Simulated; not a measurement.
# Gap series from Ag(111) / 4.75 Å vacuum / Ag(111), part 2 of 2

The current across several gaps between the same faces, first Ag(111) / 4.75 Å vacuum / Ag(111).

unnamed code; plane-wave DFT, PBE, PAW files; density and current solved under bias between two reservoirs (Landauer), atoms on ideal sites; PAW set soft_1.

So far, I/V at the lowest positive bias, per cell (G₀): step 2 (gap of 4.75 Å) 0.0907.

**3. Gap of 6.5 Å, plane to plane**

The electrodes are moved to 6.5 Å; the physical settings stay.

The cell differs from the one that the last finished run ended in (c 65.933 → 67.683 Å).

File input.yaml:

```yaml
crystal:
  lattice:
    - [2.8893797293, 0.0, 0.0]
    - [-1.4446898646, 2.5022762467, 0.0]
    - [0.0, 0.0, 67.6833733993]
  atoms:
    - { symbol: Ag, position: [0.0, 0.0, 0.103422741] }
    - { symbol: Ag, position: [0.3333333333, 0.6666666667, 0.1382786968] }
    - { symbol: Ag, position: [0.6666666667, 0.3333333333, 0.1731346526] }
    - { symbol: Ag, position: [0.0, 0.0, 0.2079906084] }
    - { symbol: Ag, position: [0.3333333333, 0.6666666667, 0.2428465641] }
    - { symbol: Ag, position: [0.6666666667, 0.3333333333, 0.2777025199] }
    - { symbol: Ag, position: [0.0, 0.0, 0.3125584757] }
    - { symbol: Ag, position: [0.3333333333, 0.6666666667, 0.3474144315] }
    - { symbol: Ag, position: [0.6666666667, 0.3333333333, 0.3822703872] }
    - { symbol: Ag, position: [0.0, 0.0, 0.417126343] }
    - { symbol: Ag, position: [0.3333333333, 0.6666666667, 0.4519822988] }
    - { symbol: Ag, position: [0.0, 0.0, 0.5480177012] }
    - { symbol: Ag, position: [0.3333333333, 0.6666666667, 0.582873657] }
    - { symbol: Ag, position: [0.6666666667, 0.3333333333, 0.6177296128] }
    - { symbol: Ag, position: [0.0, 0.0, 0.6525855685] }
    - { symbol: Ag, position: [0.3333333333, 0.6666666667, 0.6874415243] }
    - { symbol: Ag, position: [0.6666666667, 0.3333333333, 0.7222974801] }
    - { symbol: Ag, position: [0.0, 0.0, 0.7571534359] }
    - { symbol: Ag, position: [0.3333333333, 0.6666666667, 0.7920093916] }
    - { symbol: Ag, position: [0.6666666667, 0.3333333333, 0.8268653474] }
    - { symbol: Ag, position: [0.0, 0.0, 0.8617213032] }
    - { symbol: Ag, position: [0.3333333333, 0.6666666667, 0.896577259] }
kpoints:
  mp_grid: { grid: [8, 8, 1] }
hamiltonian:
  xc: pbe
  pseudopotentials: { kind: paw, paw: { folder: soft_1 } }
scf:
  occupations: { method: fermi_dirac, width: 0.1 }
  max_iter: 80
output:
  current_voltage:
    leads: [[4, 5], [15, 16]]
    bias: [0.6]
    kmesh: [16, 16]
    de: 0.036
    electrode_ends: [10, 11]
  write_potential: true
  write_density: true
  volumetric_format: npy
```

Started as:

```
$ dft run input.yaml --threads 4 --pin off --max-ram 15360MiB --backend cpu --events-out ev --progress --plain --runs-dir out
```

Numbers of over 12 decimals in the logs are rounded to 6 here.

Log:

```text
[...]
Crystal: 22 atoms, lattice volume = 489.353 Å³
Basis set: ecut = 420 eV, 9539 PW (Γ)
Bands: 251, of which v1, the nominal top of the filled ones, is band 209 counted from 1 (208 counted from 0)
Symmetry: 12 space group operations
[...]
k-points: 10 of 64
[...]
k-point 2: bands = [... 205 lower, 9.2914, 9.3134, 9.3134, 9.9045, 9.9095, 10.6320, 10.6398, 11.4541, ... 38 higher]
  k-point 9: bands = [... 205 lower, 14.5241, 14.6575, 14.6581, 14.8472, 14.8483, 15.0842, 15.0852, 15.3482, ... 38 higher]
--- Current–voltage curve ---
[...]
electrodes : end at 30.59 and 37.09 Å
  density    : 267 bands, filled at a thermal energy of 1.000e-1 eV; current at 300 K
[...]
At 0 V the conductance is 2.7872e-7 S, 3.8550e12 S/m².
[key lines of the parts left out:]
SCF converged after 10 iterations
Free energy (F): -166991.762944 eV
Fermi energy:    12.177391 eV
```

Run time: 3.5 min. Hardware: 4 threads of Arm Neoverse V2, shared host; peak memory 3.7 GiB; 13 min of CPU time.

Numbers from this step:

| Quantity | Value |
| --- | --- |
| free energy | -166991.7629 eV |
| energy at zero smearing | -166991.6367 eV |
| Fermi energy | 12.18 eV |
| conductance at 0 V | 3.86e12 S/m² |
| conductance at 0 V per cell | 0.003597 G₀ |
| current at 0.6 V | 1.61e-7 A |
| voltage drop at 0.6 V | 0.5957 V |
| I/V at the lowest positive bias, per cell | 0.003469 G₀ |

Cell area 7.230 Å². The current through one cell, I by bias:

```tsv
bias (V)	current through one cell, I (nA)
0.000	0
0.600	161
```

I/V at 0.6 V is 0.003469 G0 per cell, against 0.09073 at 4.75 Å.

**4. The sweep at 3.25 Å, gap 3.25 A, plane to plane**

The gap changes to 3.25 Å.

The cell differs from the one that the last finished run ended in (c 67.683 → 64.433 Å).

File input.yaml:

```yaml
crystal:
  lattice:
    - [2.8893797293, 0.0, 0.0]
    - [-1.4446898646, 2.5022762467, 0.0]
    - [0.0, 0.0, 64.4333733993]
  atoms:
    - { symbol: Ag, position: [0.0, 0.0, 0.108639353] }
    - { symbol: Ag, position: [0.3333333333, 0.6666666667, 0.1452534328] }
    - { symbol: Ag, position: [0.6666666667, 0.3333333333, 0.1818675125] }
    - { symbol: Ag, position: [0.0, 0.0, 0.2184815922] }
    - { symbol: Ag, position: [0.3333333333, 0.6666666667, 0.2550956719] }
    - { symbol: Ag, position: [0.6666666667, 0.3333333333, 0.2917097516] }
    - { symbol: Ag, position: [0.0, 0.0, 0.3283238313] }
    - { symbol: Ag, position: [0.3333333333, 0.6666666667, 0.364937911] }
    - { symbol: Ag, position: [0.6666666667, 0.3333333333, 0.4015519908] }
    - { symbol: Ag, position: [0.0, 0.0, 0.4381660705] }
    - { symbol: Ag, position: [0.3333333333, 0.6666666667, 0.4747801502] }
    - { symbol: Ag, position: [0.0, 0.0, 0.5252198498] }
    - { symbol: Ag, position: [0.3333333333, 0.6666666667, 0.5618339295] }
    - { symbol: Ag, position: [0.6666666667, 0.3333333333, 0.5984480092] }
    - { symbol: Ag, position: [0.0, 0.0, 0.635062089] }
    - { symbol: Ag, position: [0.3333333333, 0.6666666667, 0.6716761687] }
    - { symbol: Ag, position: [0.6666666667, 0.3333333333, 0.7082902484] }
    - { symbol: Ag, position: [0.0, 0.0, 0.7449043281] }
    - { symbol: Ag, position: [0.3333333333, 0.6666666667, 0.7815184078] }
    - { symbol: Ag, position: [0.6666666667, 0.3333333333, 0.8181324875] }
    - { symbol: Ag, position: [0.0, 0.0, 0.8547465672] }
    - { symbol: Ag, position: [0.3333333333, 0.6666666667, 0.891360647] }
kpoints:
  mp_grid: { grid: [8, 8, 1] }
hamiltonian:
  xc: pbe
  pseudopotentials: { kind: paw, paw: { folder: soft_1 } }
scf:
  occupations: { method: fermi_dirac, width: 0.1 }
  max_iter: 80
output:
  current_voltage:
    leads: [[4, 5], [15, 16]]
    bias: [0.6]
    kmesh: [16, 16]
    de: 0.036
    electrode_ends: [10, 11]
  write_potential: true
  write_density: true
  volumetric_format: npy
```

Log:

```text
[...]
Crystal: 22 atoms, lattice volume = 465.855 Å³
Basis set: ecut = 420 eV, 9095 PW (Γ)
Bands: 251, of which v1, the nominal top of the filled ones, is band 209 counted from 1 (208 counted from 0)
Symmetry: 12 space group operations
[...]
k-points: 10 of 64
[...]
k-point 2: bands = [... 205 lower, 10.1419, 10.1437, 10.2105, 10.6187, 10.8503, 11.3324, 11.6050, 12.1444, ... 38 higher]
  k-point 9: bands = [... 205 lower, 15.3641, 15.4521, 15.5079, 15.6298, 15.7056, 15.8696, 15.9107, 16.1042, ... 38 higher]
--- Current–voltage curve ---
[...]
electrodes : end at 30.59 and 33.84 Å
  density    : 265 bands, filled at a thermal energy of 1.000e-1 eV; current at 300 K
[...]
At 0 V the conductance is 4.3858e-5 S, 6.0661e14 S/m².
[key lines of the parts left out:]
SCF converged after 10 iterations
Free energy (F): -166992.091247 eV
Fermi energy:    13.010565 eV
```

The job ended after 3.8 min (4 threads; peak memory 3.5 GiB; 14 min of CPU time).

This step gave:

| Item | Value |
| --- | --- |
| free energy | -166992.0912 eV |
| energy at zero smearing | -166991.9617 eV |
| Fermi energy | 13.01 eV |
| conductance at 0 V | 6.07e14 S/m² |
| conductance at 0 V per cell | 0.5661 G₀ |
| current at 0.6 V | 2.60e-5 A |
| voltage drop at 0.6 V | 0.3377 V |
| I/V at the lowest positive bias, per cell | 0.5583 G₀ |

Cell area 7.230 Å². The current through one cell, I by bias:

```tsv
bias (V)	current through one cell, I (μA)
0.000	0
0.600	26.0
```

I/V at 0.6 V is 0.5583 G0 per cell, against 0.003469 at 6.5 Å.

By hand for the two widest gaps: β = ln(0.0907/0.00347) / (6.5 − 4.75) Å = 1.87 Å⁻¹, and ħ²β²/8m = 0.9525 eV Å² × β² = 3.31 eV.

**5. All levels side by side**

Times are for 4 threads of Arm Neoverse V2, shared host. The runs compared:

```tsv
no.	gap (A, plane to plane)	I/V at the lowest positive bias, per cell (G₀)	current at 0.6 V (A)	time	memory (GiB)
1	3.25	0.5583	2.60e-5	3.8 min	3.5
2	4.75	0.09073	4.22e-6	3.7 min	3.9
3	6.5	0.003469	1.61e-7	3.5 min	3.7
```

The runs together. Table of transmission per spin at 0 V, zone mean by energy, zero at the Fermi level:

```tsv
energy (eV)	3.25	4.75	6.5
-0.288	0.542	0.0904	0.00310
-0.252	0.549	0.0931	0.00324
-0.216	0.555	0.0958	0.00339
-0.180	0.560	0.0987	0.00352
-0.144	0.564	0.102	0.00363
-0.108	0.566	0.105	0.00368
-0.072	0.566	0.107	0.00360
-0.036	0.561	0.0909	0.00335
0.000	0.565	0.0934	0.00353
0.036	0.569	0.0960	0.00373
0.072	0.573	0.0986	0.00394
0.108	0.577	0.101	0.00417
0.144	0.581	0.104	0.00442
0.180	0.585	0.107	0.00470
0.216	0.589	0.110	0.00500
0.252	0.592	0.114	0.00533
0.288	0.596	0.117	0.00569
```

**6. Summary of results**

| Item | Value |
| --- | --- |
| I/V at 0.6 V, gap 3.25 Å | 0.5583 G0 per cell |
| I/V at 0.6 V, gap 4.75 Å | 0.09073 G0 per cell |
| I/V at 0.6 V, gap 6.5 Å | 0.003469 G0 per cell |
| decay constant β over all gaps | 1.57 Å⁻¹ |
| decay constant β between the two widest gaps | 1.87 Å⁻¹ |
| apparent barrier ħ²β²/8m from the widest gaps | 3.31 eV |

**Reading.** Between the two widest gaps the current (at 0.6 V) falls by a factor of 6.5 per ångström (β = 1.9 Å⁻¹), an apparent barrier of 3.3 eV. The gaps are counted from plane to plane of nuclei. Over all gaps β is 1.6 Å⁻¹, lower, since the current saturates towards contact (0.56 G0 per cell at 3.25 Å). An apparent barrier under the work function is expected while the two surface potentials overlap. At 0.6 V the share of the bias that falls between the cuts in the two leads rises from 56 % at 3.25 Å to 99.3 % at 6.5 Å. On every other k-point the current at 6.5 Å differs by up to 23 % (at 0.6 V), so the mesh isn't converged.

[Logs are printed without paths, hosts, clocks, repeated set-up lines and the standing remarks that a program may print on its own settings, such as how far it seeks lower states.]

[Hosts, paths, dates, database ids (printed as entryN), source tags and the programs' standing remarks are cut or masked in the printed files.]
